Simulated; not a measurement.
**Te2Pd monolayer (2H): modes against uniaxial strain along the armchair direction, normal to a, with the width clamped**

Wanted: the shifts of the zone-centre modes of Te2Pd monolayer (2H) with strain.

Calculated with an electronic-structure code; DFT LDA, scalar-relativistic, plane waves, PAW; PAW set soft_1.

Report form: the programs' logs are mostly left out.

## (1) The structure

The cell holds 3 atoms: 1 Pd and 2 Te. Its edges and angles: a = 3.880 Å, b = 3.880 Å, c = 31.000 Å, α = 90.0°, β = 90.0°, γ = 120.0°. Vacuum lies along c. The height across the vacuum is the one that the program set for its solve, not the one typed.

## (2) A rough relaxation first

The start is far from rest, so a relaxation with loose tolerances brings it close first. The program lengthens the typed cell of 20.0 Å along the normal to 31.0 Å, as its cut-off of the electrostatics needs, and moves no atom.

File input.yaml:

```yaml
crystal:
  lattice:
    - [3.88, 0.0, 0.0]
    - [-1.94, 3.36018, 0.0]
    - [0.0, 0.0, 20.0]
  atoms:
    - { symbol: Pd, position: [0.333333, 0.666667, 0.5] }
    - { symbol: Te, position: [0.666667, 0.333333, 0.59] }
    - { symbol: Te, position: [0.666667, 0.333333, 0.41] }
  periodic: [true, true, false]
kpoints:
  mp_grid: { grid: [6, 6, 1] }
hamiltonian:
  xc: lda
  pseudopotentials: { kind: paw, paw: { folder: soft_1 }, xc_functional: pbe }
scf:
  occupations: { method: gaussian, width: 0.1 }
output:
  forces: true
  stress: true
  eigenvalues: true
relax:
  adjacent_minimum: "off"
  f_tol: 0.05
  max_steps: 80
  cell: { stress_2d_tol: 0.02 }
```

On the command line:

```bash
$ dft run input.yaml --threads 4 --pin off --max-ram 16384MiB --backend cpu --events-out ev --progress --plain --runs-dir out
```

Elapsed: 25 s, on 4 threads of Arm Neoverse V1, shared host; peak memory 0.66 GiB; 83 s of CPU time.

The steps of the relaxation:

```tsv
step	energy less that of the first step (eV)	largest force component (eV/Å)	volume (Å³)
1	0.0000	2.0478	404.16
2	-0.7100	0.9414	395.58
3	-0.7465	0.9775	385.23
4	-0.8290	0.0397	383.34
5	-0.8308	0.0127	380.56
6	-0.8319	0.0038	376.27
7	-0.8318	0.0003	376.52
8*	-0.8303	0.0006	376.52
```

Relaxation steps marked * repeat the geometry before them on a plane-wave basis chosen anew for their cell, so energy and pressure can jump there.

The run keeps the 12 symmetry operations that it works with, so distortions that break them were not tested.

```tsv
cell as run	before	after	change
a (Å)	3.880	3.745	-3.5 %
b (Å)	3.880	3.745	-3.5 %
```

The atoms that moved most (Å, along periodic axes as changes of fractional coordinates times the final cell, across vacuum about the mean position):

```tsv
atom	dx	dy	dz	length
Te2	0.000	0.000	-0.243	0.243
Te3	0.000	0.000	0.243	0.243
```

Final coordinates:

```cif
data_structure
_symmetry_space_group_name_H-M 'P 1'
_symmetry_Int_Tables_number 1
_cell_length_a 3.7449
_cell_length_b 3.7449
_cell_length_c 31.0000
_cell_angle_alpha 90.000
_cell_angle_beta 90.000
_cell_angle_gamma 120.000
_cell_volume 376.52
loop_
_atom_site_label
_atom_site_type_symbol
_atom_site_fract_x
_atom_site_fract_y
_atom_site_fract_z
_atom_site_occupancy
Pd1 Pd 0.33333 0.66667 0.32258 1
Te2 Te 0.66667 0.33333 0.37281 1
Te3 Te 0.66667 0.33333 0.27235 1
```

This step gave:

```yaml
gap_on_the_k_mesh: 0 eV
area_per_atom: 4.049 Å²
```

The relaxation ends with a largest force component of 5.9e-4 eV/Å.

## (3) Relaxation

Harmonic phonons are second derivatives at a point where the forces vanish, and they are wanted at zero stress, so atoms and cell are relaxed first.

File input.yaml:

```yaml
crystal:
  lattice:
    - [3.7449485536, 0.0, 0.0]
    - [-1.8724742768, 3.2432205833, 0.0]
    - [0.0, 0.0, 31.0]
  atoms:
    - { symbol: Pd, position: [0.3333333333, 0.6666666667, 0.3225806452] }
    - { symbol: Te, position: [0.6666666667, 0.3333333333, 0.3728108061] }
    - { symbol: Te, position: [0.6666666667, 0.3333333333, 0.2723504842] }
  periodic: [true, true, false]
kpoints:
  mp_grid: { grid: [15, 15, 1] }
hamiltonian:
  xc: lda
  pseudopotentials: { kind: paw, paw: { folder: soft_1 }, xc_functional: pbe }
scf:
  occupations: { method: gaussian, width: 0.1 }
output:
  forces: true
  stress: true
  eigenvalues: true
  write_density: true
  write_potential: true
  elf: true
  volumetric_format: npy
relax:
  adjacent_minimum: "off"
  f_tol: 0.005
  max_steps: 80
  cell: { stress_2d_tol: 0.02 }
```

It took 50 s on 4 threads; peak memory 0.76 GiB; 3.2 min of CPU time.

Little changed from the start: no atom moved by 0.005 Å and no cell edge by 0.1 %.

This step gave:

| Property | Result |
| --- | --- |
| area per atom | 4.052 Å² |

Valence density in the ac plane at fractional y = 0.333, with atoms of Te within 0.2 Å of it. It is the smooth field of the valence electrons, not physical close to the nuclei.

Values in e/Å³, 24 rows by 14 columns, each cell a mean:
```
 0  0  0  0  0  0  0  0  0  0  0  0  0  0
 0  0  0  0  0  0  0  0  0  0  0  0  0  0
 0  0  0  0  0  0  0  0  0  0  0  0  0  0
 0  0  0  0  0  0  0  0  0  0  0  0  0  0
 0  0  0  0  0  0  0  0  0  0  0  0  0  0
 0  0  0  0  0  0  0  0  0  0  0  0  0  0
 0  0  0  0  0  0  0  0  0  0  0  0  0  0
 0  0  0  0  0  0  0  0  0  0  0  0  0  0
 0  0  0  0  0  0  0  0  0  0  0  0  0  0
 0  0  0  0  0  0  0  0  0  0  0  0  0  0
 0  0  0  0  0  0  0  0  0  0  0  0  0  0
 0  0  0  0  0  0  0  0  0  0  0  0  0  0
 0  0  0  0  0  0  0  0  0  0  0  0  0  0
 0  0  0  0  0  0  0  0  0  0  0  0  0  0
 0  0  0  0  0  0  1  2  4  6  5  2  1  0
 0  0  0  0  0  0  1  1  4  5  5  2  1  0
 0  0  0  0  0  0  0  0  1  1  1  1  0  0
 0  0  0  0  0  0  1  3  7 10  9  4  1  1
 0  0  0  0  0  0  0  0  0  0  0  0  0  0
 0  0  0  0  0  0  0  0  0  0  0  0  0  0
 0  0  0  0  0  0  0  0  0  0  0  0  0  0
 0  0  0  0  0  0  0  0  0  0  0  0  0  0
 0  0  0  0  0  0  0  0  0  0  0  0  0  0
 0  0  0  0  0  0  0  0  0  0  0  0  0  0
```
Columns run along a (3.7 Å), rows up along c (31.0 Å). Atoms in or near the plane, at fractional coordinates: Te at (0.67, 0.37), Te at (0.67, 0.27).

ELF in the ac plane at fractional y = 0.333, with atoms of Te within 0.2 Å of it. It is the smooth field of the valence electrons, not physical close to the nuclei.

Ten even steps from '0' (0.00) to '9' (0.68), each cell a mean:
```
00000000000000
00000000000000
00000000000000
00000000000000
00000000000000
00000000000000
00000000000000
00000000000000
00000000000000
00000000000000
00000000000000
00000000000000
00000000000000
20001357888764
74126887545689
54335665333466
43333455545555
74236875211368
41013689999997
00000011222110
00000000000000
00000000000000
00000000000000
00000000000000
```
Columns run along a (3.7 Å), rows up along c (31.0 Å). Atoms in or near the plane, at fractional coordinates: Te at (0.67, 0.37), Te at (0.67, 0.27).

Electrostatic potential energy in the ac plane at fractional y = 0.333, with atoms of Te within 0.2 Å of it. With pseudopotentials it is smooth inside the atoms' cores, unlike the true potential.

Ten even steps from '0' (-28 eV) to '9' (0 eV), each cell a mean:
```
99999999999999
99999999999999
99999999999999
99999999999999
99999999999999
99999999999999
99999999999999
99999999999999
99999999999999
99999999999999
99999999999999
99999999999999
99999999999999
99999999999999
89998732344225
88888742344235
87778765444567
78998610465104
99999988777789
99999999999999
99999999999999
99999999999999
99999999999999
99999999999999
```
Columns run along a (3.7 Å; values clipped at the 3rd and 97th percentile), rows up along c (31.0 Å). Atoms in or near the plane, at fractional coordinates: Te at (0.67, 0.37), Te at (0.67, 0.27).

## (4) Tight relaxation

Phonons need small forces and stress, so the relaxation is finished with tight tolerances on 15×15×1 k points.

input.yaml, the sections that differ from step 3:

```yaml
crystal:
  lattice:
    - [3.7464627595, 0.0, 0.0]
    - [-1.8732313797, 3.244531924, 0.0]
    - [0.0, 0.0, 31.0]
  atoms:
    - { symbol: Pd, position: [0.3333333333, 0.6666666667, 0.3225806452] }
    - { symbol: Te, position: [0.6666666667, 0.3333333333, 0.3727144473] }
    - { symbol: Te, position: [0.6666666667, 0.3333333333, 0.272446843] }
  periodic: [true, true, false]
scf:
  occupations: { method: methfessel_paxton, width: 0.2 }
relax:
  adjacent_minimum: "off"
  f_tol: 0.001
  max_steps: 60
  cell: { stress_2d_tol: 0.002 }
# kpoints, hamiltonian, output: as in step 3
```

Wall time 68 s (4 threads); peak memory 0.77 GiB.

Step by step:

```tsv
step	energy less that of the first step (eV)	largest force component (eV/Å)	volume (Å³)
1	0.0000	0.0098	376.82
2	0.0000	0.0165	377.20
3	0.0000	0.0027	377.31
4	0.0000	0.0005	377.51
5	0.0000	0.0000	377.61
6*	0.0000	0.0000	377.61
```

Relaxation steps marked * repeat the geometry before them on a plane-wave basis chosen anew for their cell, so energy and pressure can jump there.

Forces are held to the 12 operations that the run works with; a distortion that breaks them can't arise in this run.

```tsv
cell as run	before	after	change
a (Å)	3.746	3.750	+0.1 %
b (Å)	3.746	3.750	+0.1 %
```

The relaxed structure:

```cif
data_structure
_symmetry_space_group_name_H-M 'P 1'
_symmetry_Int_Tables_number 1
_cell_length_a 3.7504
_cell_length_b 3.7504
_cell_length_c 31.0000
_cell_angle_alpha 90.000
_cell_angle_beta 90.000
_cell_angle_gamma 120.000
_cell_volume 377.61
loop_
_atom_site_label
_atom_site_type_symbol
_atom_site_fract_x
_atom_site_fract_y
_atom_site_fract_z
_atom_site_occupancy
Pd1 Pd 0.33333 0.66667 0.32258 1
Te2 Te 0.66667 0.33333 0.37261 1
Te3 Te 0.66667 0.33333 0.27255 1
```

This step gave:

```
area per atom : 4.06 Å²
```

Electrostatic potential energy in the ac plane at fractional y = 0.333, with atoms of Te within 0.2 Å of it. With pseudopotentials it is smooth inside the atoms' cores, unlike the true potential.

Ten even steps from '_' (-28 eV) to '@' (0 eV), each cell a mean:
```
@@@@@@@@@@@@@@@@@@@@@@@@@@@@
@@@@@@@@@@@@@@@@@@@@@@@@@@@@
@@@@@@@@@@@@@@@@@@@@@@@@@@@@
@@@@@@@@@@@@@@@@@@@@@@@@@@@@
@@@@@@@@@@@@@@@@@@@@@@@@@@@@
@@@@@@@@@@@@@@@@@@@@@@@@@@@@
@@@@@@@@@@@@@@@@@@@@@@@@@@@@
@@@@@@@@@@@@@@@@@@@@@@@@@@@@
@@@@@@@@@@@@@@@@@@@@@@@@@@@@
@@@@@@@@@@@@@@@@@@@@@@@@@@@@
@@@@@@@@@@@@@@@@@@@@@@@@@@@@
@@@@@@@@@@@@@@@@@@@@@@@@@@@@
@@@@@@@@@@@@@@@@@@@@@@@@@@@@
@@@@@@@@@@@@@@@@@@@@@@@@@@@@
%%@@@@@@%%##--::--====::--++
%%%%%%%%%%##==::--====::--++
%%######%%##**++==--==++**##
##%%@@@@%%**..__==**++..__==
@@@@@@@@@@@@%%%%########%%@@
@@@@@@@@@@@@@@@@@@@@@@@@@@@@
@@@@@@@@@@@@@@@@@@@@@@@@@@@@
@@@@@@@@@@@@@@@@@@@@@@@@@@@@
@@@@@@@@@@@@@@@@@@@@@@@@@@@@
@@@@@@@@@@@@@@@@@@@@@@@@@@@@
```
Columns run along a (3.8 Å; values clipped at the 3rd and 97th percentile), rows up along c (31.0 Å). Atoms in or near the plane, at fractional coordinates: Te at (0.67, 0.37), Te at (0.67, 0.27).

Valence density in the ac plane at fractional y = 0.333, with atoms of Te within 0.2 Å of it. It is the smooth field of the valence electrons, not physical close to the nuclei.

Ten steps, logarithmic in the rise over the least value, from '0' (0 e/Å³) to '9' (10 e/Å³), each cell a mean:
```
00000000000000
00000000000000
00000000000000
00000000000000
00000000000000
00000000000000
00000000000000
00000000000000
00000000000000
00000000000000
00000000000000
00000000000000
00000000000000
00000000011000
21111246888643
22222345788643
22332233454432
21112347999753
00000112222211
00000000000000
00000000000000
00000000000000
00000000000000
00000000000000
```
Columns run along a (3.8 Å), rows up along c (31.0 Å). Atoms in or near the plane, at fractional coordinates: Te at (0.67, 0.37), Te at (0.67, 0.27).

ELF in the ac plane at fractional y = 0.333, with atoms of Te within 0.2 Å of it. It is the smooth field of the valence electrons, not physical close to the nuclei.

Ten even steps from '_' (0.00) to '@' (0.68), each cell a mean:
```
____________________________
____________________________
____________________________
____________________________
____________________________
____________________________
____________________________
____________________________
____________________________
____________________________
____________________________
____________________________
____________________________
::______..--++##%%%%%%##**==
##==..::**%%%%##++==++**%%@@
++==----++****++------==****
==--------==++++++==++++++++
##==::--**%%##++::..::--**%%
==..__..--**%%@@@@@@@@@@@@##
____________....::::::....__
____________________________
____________________________
____________________________
____________________________
```
Columns run along a (3.8 Å), rows up along c (31.0 Å). Atoms in or near the plane, at fractional coordinates: Te at (0.67, 0.37), Te at (0.67, 0.27).

The largest force component left is 0.036 meV/Å, within the tolerances set.

## (5) Zone-centre response at rest

The force constants come from the linear response of the density to a displacement.

The modes at rest are the reference of the series.

input.yaml, the sections that differ from step 4:

```yaml
crystal:
  lattice:
    - [3.7503792358, 0.0, 0.0]
    - [-1.8751896179, 3.2479236921, 0.0]
    - [0.0, 0.0, 31.0]
  atoms:
    - { symbol: Pd, position: [0.3333333333, 0.6666666667, 0.3225806452] }
    - { symbol: Te, position: [0.6666666667, 0.3333333333, 0.3726084385] }
    - { symbol: Te, position: [0.6666666667, 0.3333333333, 0.2725528518] }
  periodic: [true, true, false]
output:
  eigenvalues: true
phonons:
  method: dfpt
# kpoints, hamiltonian, scf: as in step 4
# relax: removed
```

Elapsed: 3.4 min, on 4 threads; peak memory 2.2 GiB.

Numbers from this step:

```
sum-rule residual before enforcement                    : 3.25e-5 eV/Å²
point group                                             : -6m2
highest optical mode at the zone centre (no LO-TO term) : 158.5 cm⁻¹
lowest optical zone-centre mode                         : 97.62 cm⁻¹
```

Patterns of degenerate modes are one choice out of their space. The modes at Γ (shares of kinetic energy by element, %):

```tsv
mode	frequency (cm⁻¹)	symmetry	Pd %	Te %
1	0.0	acoustic	29	71
2	0.0	acoustic	29	71
3	0.0	acoustic	29	71
4	97.6	E''	0	100
5	97.6	E''	0	100
6	149.3	A1'	0	100
7	157.3	A2''	71	29
8	158.5	E'	71	29
9	158.5	E'	71	29
```

Displacements in mode 4 (97.6 cm⁻¹), the largest set to 1:
```
Pd1  0.00  0.00  0.00
Te2 -0.27  1.00  0.00
Te3  0.27 -1.00  0.00
```

Displacements in mode 8 (158.5 cm⁻¹), the largest set to 1:
```
Pd1  0.00  1.00  0.00
Te2  0.00 -0.42  0.00
Te3  0.00 -0.42  0.00
```

Before it was imposed, the acoustic sum rule was missed by 3.3e-5 eV/Å². Small misses are needed for a sound result but don't prove that mesh and cutoff are converged. The lowest optical mode is real, 97.6 cm⁻¹.

## (6) Relaxation of a member: uniaxial strain of +5 % along the armchair direction, normal to a, with the width clamped

The cell takes a uniaxial strain of +5 % along the armchair direction, normal to a, with the width clamped. The cell is held, and the atoms relax in it.

input.yaml, the sections that differ from step 5:

```yaml
crystal:
  lattice:
    - [3.7503792358, 0.0, 0.0]
    - [-1.8751896179, 3.4103198766, 0.0]
    - [0.0, 0.0, 31.0]
  atoms:
    - { symbol: Pd, position: [0.3383791099, 0.6767582198, 0.3225806452] }
    - { symbol: Te, position: [0.6641437784, 0.3282875568, 0.3709019241] }
    - { symbol: Te, position: [0.6641437784, 0.3282875568, 0.2742593663] }
  periodic: [true, true, false]
output:
  forces: true
  stress: true
  eigenvalues: true
relax:
  adjacent_minimum: "off"
  f_tol: 0.001
  max_steps: 60
# kpoints, hamiltonian, scf: as in step 5
# phonons: removed
```

Elapsed: 2 min, on 4 threads; peak memory 1.1 GiB.

The steps of the relaxation:

```tsv
step	energy less that of the first step (eV)	largest force component (eV/Å)
1	0.0000	0.1326
2	0.0031	0.2478
3	-0.0023	0.0235
4	-0.0024	0.0028
5	-0.0024	0.0000
```

Relaxation step 2 was tried and not accepted.

The run keeps the 4 symmetry operations that it works with, so distortions that break them were not tested.

The atoms that moved most (Å):

```tsv
atom	dx	dy	dz	length
Te2	0.000	-0.004	-0.014	0.014
Te3	0.000	-0.004	0.014	0.014
Pd1	0.000	0.008	0.000	0.008
```

The relaxed structure:

```cif
data_structure
_symmetry_space_group_name_H-M 'P 1'
_symmetry_Int_Tables_number 1
_cell_length_a 3.7504
_cell_length_b 3.8919
_cell_length_c 31.0000
_cell_angle_alpha 90.000
_cell_angle_beta 90.000
_cell_angle_gamma 118.805
_cell_volume 396.49
loop_
_atom_site_label
_atom_site_type_symbol
_atom_site_fract_x
_atom_site_fract_y
_atom_site_fract_z
_atom_site_occupancy
Pd1 Pd 0.33957 0.67915 0.32258 1
Te2 Te 0.66355 0.32709 0.37046 1
Te3 Te 0.66355 0.32709 0.27470 1
```

This step gave:

| Property | Result |
| --- | --- |
| area per atom | 4.263 Å² |

The largest force component left is 0.017 meV/Å.

## (7) Zone-centre modes of the member: uniaxial strain of +5 % along the armchair direction, normal to a, with the width clamped

The zone-centre modes follow for uniaxial strain of +5 % along the armchair direction, normal to a, with the width clamped.

input.yaml, the sections that differ from step 6:

```yaml
crystal:
  lattice:
    - [3.7503792358, 0.0, 0.0]
    - [-1.8751896179, 3.4103198766, 0.0]
    - [0.0, 0.0, 31.0]
  atoms:
    - { symbol: Pd, position: [0.3395737581, 0.6791475163, 0.3225806452] }
    - { symbol: Te, position: [0.6635464543, 0.3270929086, 0.3704593784] }
    - { symbol: Te, position: [0.6635464543, 0.3270929086, 0.274701912] }
  periodic: [true, true, false]
output:
  eigenvalues: true
phonons:
  method: dfpt
# kpoints, hamiltonian, scf: as in step 6
# relax: removed
```

Run time: 5.4 min. Hardware: 4 threads; peak memory 2.4 GiB.

This step gave:

| Property | Result |
| --- | --- |
| sum-rule residual before enforcement | 6.97e-5 eV/Å² |
| point group | mm2 |
| highest optical mode at the zone centre (no LO-TO term) | 163.1 cm⁻¹ |
| lowest optical zone-centre mode | 95.91 cm⁻¹ |

Patterns of degenerate modes are one choice out of their space. The modes at Γ (shares of kinetic energy by element, %):

```tsv
mode	frequency (cm⁻¹)	symmetry	Pd %	Te %
1	0.0	acoustic	29	71
2	0.0	acoustic	29	71
3	0.0	acoustic	29	71
4	95.9	A2	0	100
5	99.2	B1	1	99
6	147.9	A1	0	100
7	147.9	B1	70	30
8	153.8	B2	71	29
9	163.1	A1	70	30
```

The lowest optical mode is real, 95.9 cm⁻¹, and the highest lies at 163.1 cm⁻¹.

For the highest optical mode at the zone centre (no LO-TO term), step 5 gave 158 cm⁻¹; this run, with strain 5 %, gives 163 cm⁻¹ (+3 %).

(Continued in part 2 of 2.)

[Logs are printed without paths, hosts, clocks, repeated set-up lines and the standing remarks that a program may print on its own settings, such as how far it seeks lower states.]

[Hosts, paths, dates, database ids (printed as entryN), source tags and the programs' standing remarks are cut or masked in the printed files.]
